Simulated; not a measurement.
# 2H-WOS 4 layers, 2H (AA'): dipole of the cell against applied field, fitted and tested on a withheld row

System: 2H-WOS 4 layers, 2H (AA'), 4 S, 4 W and 4 O in the cell. Cell as run: a = 2.955, b = 2.955, c = 37.111 Å, angles 90.0, 90.0, 120.0°, 12 atoms. From the study “4-layer 2H-WOS (2H stacking) in a perpendicular field”.

Method: plane-wave DFT, PBEsol-D3(BJ), built-in PAW; response to a field along the normal, atoms held. The program's warnings: xc potential rough in thin density. There is no gap over 0.03 eV, with or without the field. The main runs have no spin polarisation; a magnetic state could lie lower and would change these results. The field series itself is without spin-orbit coupling.

Computed values, one withheld:

```tsv
applied field (V/Å)	dipole of the cell (e·Å)
-0.25	-0.3555
-0.03	-0.1658
0	-0.1400
0.03	-0.1143
0.15	-0.0114
0.25	?
```

**Question.** What dipole of the cell should the row at applied field = 0.25 V/Å hold? Fit a suitable law to the other rows.

**Law.** In a weak field the induced dipole is proportional to the field, so the points should lie on a straight line whose intercept is the permanent dipole. In symbols, p = c0 + c1 F, with dipole of the cell in e·Å.

**Fit.** Least squares on 5 rows: the means are -0.02 for F and -0.1574 for the value; the sums about the means are Sxx = 0.0848 and Sxy = 0.07297. So c1 = Sxy/Sxx = 0.860495 and c0 = -0.1574 − c1 × (-0.02) = -0.14019.

```tsv
applied field (V/Å)	computed	fit	computed − fit
-0.25	-0.3555	-0.35531	-0.00019
-0.03	-0.1658	-0.16600	0.00020
0	-0.1400	-0.14019	0.00019
0.03	-0.1143	-0.11438	0.00008
0.15	-0.0114	-0.01112	-0.00028
```

The slope, 0.86 e Å²/V, is the response of the cell; times 14.40 eV Å it is a polarisability volume α of 12.4 Å³. Over the cell's area of 7.563 Å², 4πα/A = 20.6 Å, which in a slab model is d (1 − 1/ε).

**Prediction.** At applied field = 0.25 V/Å the law predicts 0.07493 e·Å. The computed value is 0.0749 e·Å, within one unit of its last digit of the prediction. The row lies beyond the fitted rows, so this is an extrapolation. The miss is of the size of the rounding of the printed values.

Measured cost of this study's runs, whether or not they are used above (PBEsol-D3(BJ), WSO, 12 atoms, k-mesh 18×18×1, cutoff 420 eV), all on 4 threads of Arm Neoverse V1, shared host:

| run | runs | wall time |
| --- | --- | --- |
| SCF, bands and DOS | 2 | 86 s to 1.8 min each |
| SCF and bands | 4 | 77 to 81 s each |

[Logs are printed without paths, hosts, clocks, repeated set-up lines and the standing remarks that a program may print on its own settings, such as how far it seeks lower states.]

[Hosts, paths, dates, database ids (printed as entryN), source tags and the programs' standing remarks are cut or masked in the printed files.]

[Maps of the electrostatic potential energy from the program leave out the sawtooth potential of an applied field or a dipole correction, so their vacuum need not be flat; planar profiles and work functions include it.]
